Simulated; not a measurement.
# A GaN sheet with a substitutional Cu in every 8 sites: bands and core levels, part 5 of 5

Wanted: the XPS lines and the band structure of a GaN sheet with a substitutional Cu in every 8 sites.

DFT, PBEsol, plane-wave PAW, default files, scalar-relativistic (the session's first sound run).

So far, gap on the path (eV): step 2 (the plain sheet) 2.17.

In doubt: the core-hole state may not be the lowest, which bears on core levels.

## Step 6: Core levels by total-energy differences

This step: DFT, PBEsol, plane-wave PAW, default files, scalar-relativistic.

XPS shifts tell sites apart. Each chosen atom gets a core hole in a self-consistent pass of its own.

Contents of input.yaml:

```yaml
crystal:
  lattice:
    - [6.42, 0.0, 0.0]
    - [-3.21, 5.5598830923, 0.0]
    - [0.0, 0.0, 14.6316949909]
  atoms:
    - { symbol: Cu_h, position: [0.8422804725, 0.6553506074, 0.5681654128], spin: 0.6 }
    - { symbol: Ga, position: [0.6507697128, 0.8468046662, 0.5165574898], spin: 0.3 }
    - { symbol: "N", position: [0.3317161896, 0.1658712999, 0.4527513415] }
    - { symbol: Ga_h, position: [0.1662304209, 0.3313762343, 0.4715447589] }
    - { symbol: N_h, position: [0.3325962261, 0.6653819692, 0.4762965616] }
    - { symbol: Ga_h, position: [0.6703310575, 0.3344633238, 0.4591408114], spin: 0.3 }
    - { symbol: Ga, position: [0.1630820358, 0.827226443, 0.4590940353], spin: 0.3 }
    - { symbol: N_h, position: [0.8322268439, 0.1650067473, 0.4763234926] }
magnetization:
  spin_polarized: true
kpoints:
  mp_grid: { grid: [12, 12, 1] }
scf:
  occupations: { method: fermi_dirac, width: 0.03 }
  n_extra_bands: 8
hamiltonian:
  xc: pbesol
  pseudopotentials: { kind: paw }
output:
  forces: true
  write_potential: true
  volumetric_format: []
  core_levels:
    shells: { Ga_h: "2p", Cu_h: "2p", N_h: "1s" }
    counted_from: fermi_level
efield:
  axis: 3
  dipole_correction: true
```

Started as:

```
> dft run input.yaml --threads 4 --pin off --max-ram 14336MiB --backend cpu --events-out ev --progress --plain --runs-dir out
```

Numbers of over 12 decimals in the logs are rounded to 6 here.

What it wrote:

```text
[...]
Crystal: 8 atoms, lattice volume = 522.270 Å³
Basis set: ecut = 420 eV, 10321 PW (Γ), exchange–correlation on 90×90×200 points (8 copies of the dense FFT grid, shifted against one another)
Bands: 51, of which v1, the nominal top of the filled ones, is band 43 counted from 1 (42 counted from 0)
Symmetry: 1 space group operations
k-points: 74 of 144 (time reversal used)
[...]
Starting moments: Σ|m| = 1.5 μB on 4 of 8 sites
[...]
SCF iter   1: F=—  HF=-22704.571715 eV  |F-HF|=—  |Δ(HF+E_count)|=         —  Δρ=5.41e-2 (↑5.41e-2 ↓5.07e-2)  dr2=6.59e1  dr2_m=6.00e-1  M=0.548 μB ∫|m|=0.620 μB  β_m=0.30  ethr=3.10e-3  p=0.000 e·Å  D=6.79e-7 V/Å  ΔV_dip=-0.00 eV  dr2_dipole=8.59e-1  V_vac-E_F(+/−)=5.36/5.36 eV  ⟨swp⟩=8.1  Hψ=32612  notcnv=0
[...]
SCF iter  19: F=-22694.179885 eV  HF=-22694.179885 eV  |F-HF|=3.46e-10  |Δ(HF+E_count)|=   1.22e-9  Δρ=2.72e-7 (↑2.72e-7 ↓1.27e-7)  dr2=4.75e-10  dr2_m=5.87e-11  M=0.000 μB ∫|m|=0.000 μB  ethr=2.53e-12  p=0.043 e·Å  D=1.48e-2 V/Å  ΔV_dip=-0.22 eV  dr2_dipole=5.17e-13  V_vac-E_F(+/−)=3.88/4.10 eV  ⟨swp⟩=6.0  Hψ=45204  notcnv=0
SCF 1 converged in 19 iterations: F = -22694.179885 eV  dr2 = 4.75e-10
[...]
── core hole 1/5: 2p of Cu_h 0 ──
── 2p of Cu_h 0: 936.349 eV over the cell without the hole, in 15 iterations ──
── core hole 2/5: 2p of Ga_h 3 ──
── 2p of Ga_h 3: 1121.210 eV over the cell without the hole, in 11 iterations ──
── core hole 3/5: 1s of N_h 4 ──
── 1s of N_h 4: 394.060 eV over the cell without the hole, in 13 iterations ──
── core hole 4/5: 2p of Ga_h 5 ──
── 2p of Ga_h 5: 1120.470 eV over the cell without the hole, in 10 iterations ──
── core hole 5/5: 1s of N_h 7 ──
── 1s of N_h 7: 394.060 eV over the cell without the hole, in 13 iterations ──
SCF converged after 19 iterations
Magnetization: 0.0000 μB (43.0000 up, 43.0000 down)
Absolute magnetization: 0.0000 μB (∫|ρ↑−ρ↓|, with the PAW one-centre terms)
[...]
Per-site moments (μB) at R_I (Å): [(1.696208246009715e-6, 0.931908), (-7.514075115531605e-8, 0.771383), (-3.082767926262459e-7, 0.767539), (-5.848300195727766e-9, 0.766565), (9.04821339896991e-7, 0.766565), (1.9557510266398e-7, 0.767050), (2.002727430477141e-7, 0.767082), (8.92300281942221e-7, 0.766566)]
Free energy (F): -22694.179885 eV
[...]
Internal energy: -22694.174632 eV  (E = F + TS)
E sigma→0 (E₀):  -22694.177259 eV
Entropy (-TS):   -0.005253 eV (-0.657 meV/atom)
Fermi energy:    -1.057474 eV
Dipole field:    D = 0.014815 V/Å  (p = 0.042760 e·Å, saw-weighted, corrected)
Work function:   Φ+ = 3.8824 eV   Φ− = 4.0991 eV
[...]
--- Forces (eV/Å), atoms counted from 1 ---
  atom   1  Cu_h    -0.00241245     0.00118508    -0.00247379
  atom   2  Ga      -0.00046905     0.00036149    -0.00117874
  atom   3  N       -0.00274750     0.00107776     0.00068519
  atom   4  Ga_h     0.00344584    -0.00208123    -0.00004885
  atom   5  N_h     -0.00043022    -0.00144715    -0.00155518
  atom   6  Ga_h    -0.00336233    -0.00671074     0.00292011
  atom   7  Ga       0.00484525     0.00686412     0.00339574
  atom   8  N_h      0.00112961     0.00075114    -0.00175052
  max |Σ_I F_I| component: 6.03e-6 eV/Å
--- Band table (eV; the first three rows and the last of 148) ---
  k-point 0 ↑: bands = [... 39 lower, -3.6757, -2.9986, -2.8139, -1.0170, -0.0953, 0.4914, 0.5479, 1.4553, ... 4 higher]
  k-point 1 ↑: bands = [... 39 lower, -3.6944, -3.0088, -2.8499, -1.0568, -0.1168, 0.3996, 0.6843, 1.4085, ... 4 higher]
  k-point 2 ↑: bands = [... 39 lower, -3.7262, -3.0449, -2.9419, -1.1639, -0.1876, 0.2939, 0.8361, 1.4132, ... 4 higher]
  k-point 73 ↓: bands = [... 39 lower, -3.7661, -3.3226, -2.8575, -2.1606, -0.3081, 0.0587, 1.6423, 1.8512, ... 4 higher]
--- Core levels from the Fermi level (as output.core_levels.counted_from types it; a hole's nearest image at 6.4 Å) ---
  atom         alike  shell      binding/eV   shift/eV difference/eV images/eV   SCF
  Cu_h 0           1     2p         936.349     +0.000       936.349         –    15
  Ga_h 3           1     2p        1121.210     +0.000      1121.210         –    11
  N_h 4            1     1s         394.060     +0.000       394.060         –    13
  Ga_h 5           1     2p        1120.470     -0.739      1120.470         –    10
  N_h 7            1     1s         394.060     -0.000       394.060         –    13
  the dataset of Cu_h with a 2p hole: scattering error 0.002 eV; free atom: scalar-relativistic, large and small components
  the two lines of Cu_h's 2p: 2p1/2 +13.371 eV and 2p3/2 -6.686 eV off its levels, 1 : 2 in strength
  the dataset of Ga_h with a 2p hole: scattering error 0.006 eV; free atom: scalar-relativistic, large and small components
  the two lines of Ga_h's 2p: 2p1/2 +18.051 eV and 2p3/2 -9.026 eV off its levels, 1 : 2 in strength
  the dataset of N_h with a 1s hole: scattering error 0.002 eV (0.002 eV in the local channel); free atom: scalar-relativistic, large and small components
  Cu_h 0 2p: seeded_moment_not_kept, stability_check_not_made
  Ga_h 3 2p: seeded_moment_not_kept, stability_check_not_made
  N_h 4 1s: seeded_moment_not_kept, stability_check_not_made
  Ga_h 5 2p: seeded_moment_not_kept, stability_check_not_made
  N_h 7 1s: seeded_moment_not_kept, stability_check_not_made
```

The job ended after 19 min (4 threads of Arm Neoverse V1, shared host; peak memory 2.9 GiB; 75 min of CPU time).

This step gave:

* free energy: -22694.1799 eV
* energy at zero smearing: -22694.1773 eV
* smearing term TS: 0.005253 eV
* Fermi energy: -1.057 eV
* work function, upper face: 3.882 eV
* work function, lower face: 4.099 eV

Each level is the free energy with the hole less that without it. The electron goes to the Fermi level, so the difference is a binding energy from E_F. The hole's nearest image is 6.4 Å away.

```
atom      region  shell  level (eV)  shift (eV)       j lines (eV)                                            doubts
 Cu1      centre     2p      936.35           -    949.72 / 929.66  seeded moment not kept, stability check not made
 Ga4         far     2p     1121.21       +0.74  1139.26 / 1112.18  seeded moment not kept, stability check not made
  N5  next shell     1s      394.06       +0.00                  -  seeded moment not kept, stability check not made
 Ga6      centre     2p     1120.47       +0.00  1138.52 / 1111.44  seeded moment not kept, stability check not made
  N8  next shell     1s      394.06       +0.00                  -  seeded moment not kept, stability check not made
```

Levels of p, d and f shells are means over their two j lines, weighted by degeneracy; the splitting comes from the atom's own solve. Shifts count from the last listed atom of each element.

The Ga 2p3/2 lines of the listed atoms alone (other atoms of the cell aren't counted), as Gaussians 0.5 eV wide, no depth weighting. Intensity against Ga 2p3/2 level; read off at these points:

```
Ga 2p3/2 level (eV)  intensity (%)
            1110.50        0.00509
            1110.60         0.0367
            1110.70          0.214
            1110.80          0.999
            1110.90           3.72
            1111.00           11.2
            1111.10           26.7
            1111.20           51.4
            1111.30           79.1
            1111.40           97.7
            1111.45           99.9
            1111.50           96.9
            1111.60           78.6
            1111.70           55.9
            1111.80           44.1
            1111.90           50.8
            1112.00           71.8
            1112.10           93.1
            1112.18          100.0
            1112.20           99.6
            1112.30           85.9
            1112.40           59.5
            1112.50           33.0
            1112.60           14.7
            1112.70           5.21
            1112.80           1.49
            1112.90          0.340
            1113.00         0.0624
            1113.10        0.00917
```

The N 1s lines of the listed atoms alone (other atoms of the cell aren't counted), as Gaussians 0.3 eV wide, no depth weighting. Table of intensity by N 1s level; read off at these points:

```
N 1s level (eV)  intensity (%)
         393.50        0.00639
         393.60          0.148
         393.70           1.85
         393.80           12.5
         393.90           45.4
         394.00           89.5
         394.07           99.7
         394.10           95.3
         394.20           54.9
         394.30           17.1
         394.40           2.88
         394.50          0.262
         394.60         0.0129
         394.70         3.4e-4
```

The starting moments have collapsed: the run ends non-magnetic.

## Step 7: Outcome

- work function: 3.88 eV (other face 4.10 eV)
- Cu 3d centre of the filled part above −10 eV, from the plotted curve, centre: -3.06 eV
- Ga core shifts among the listed atoms, from the last listed one: +0.00 to +0.74 eV

The Fermi level of a GaN sheet with a substitutional Cu in every 8 sites lies 3.88 eV (other face 4.10 eV) below the vacuum. Core shifts: Ga +0.00 to +0.74 eV. Among the sites run, the most bound Ga 2p level is that of Ga4 (far), bonded to 3 N; the least bound, 0.74 eV shallower, that of Ga6 (centre), bonded to 2 N. That is the order that electronegative neighbours give as a rule, though screening of the hole enters too. At 21.2 eV the valence spectrum has its highest listed peaks within 10.8 eV at 2.0 eV (N 2p), 3.1 eV (N 2p), 4.5 eV (N 2p) and 6.8 eV (N 2p). At 1486.7 eV the valence spectrum has its highest listed peak within 13 eV at 3.0 eV (Cu 3d), and the deeper Ga 3d line at 14.8 eV is higher still (without the spin–orbit splitting that a measurement shows). The shell named is the one with most of the intensity, cross sections included, not always the one with most states there. In the main run, from 1486.7 eV towards hard X-rays the Ga 4s share grows by 29 points, as its cross section falls more slowly with photon energy than those of the shells it gains on. With spin-orbit coupling on, the work function stays within 0.02 eV. Semilocal functionals put filled localised shells such as Ga 3d too near the top of the filled states. Small or evenly spaced maxima in the DOS and spectra can be ripples of the k-mesh. At this density the changes form an ordered array, so the bands, the Fermi level and the work function aren't those of a dilute defect.

[Logs are printed without paths, hosts, clocks, repeated set-up lines and the standing remarks that a program may print on its own settings, such as how far it seeks lower states.]

[Hosts, paths, dates, database ids (printed as entryN), source tags and the programs' standing remarks are cut or masked in the printed files.]

[Maps of the electrostatic potential energy from the program leave out the sawtooth potential of an applied field or a dipole correction, so their vacuum need not be flat; work functions include it.]
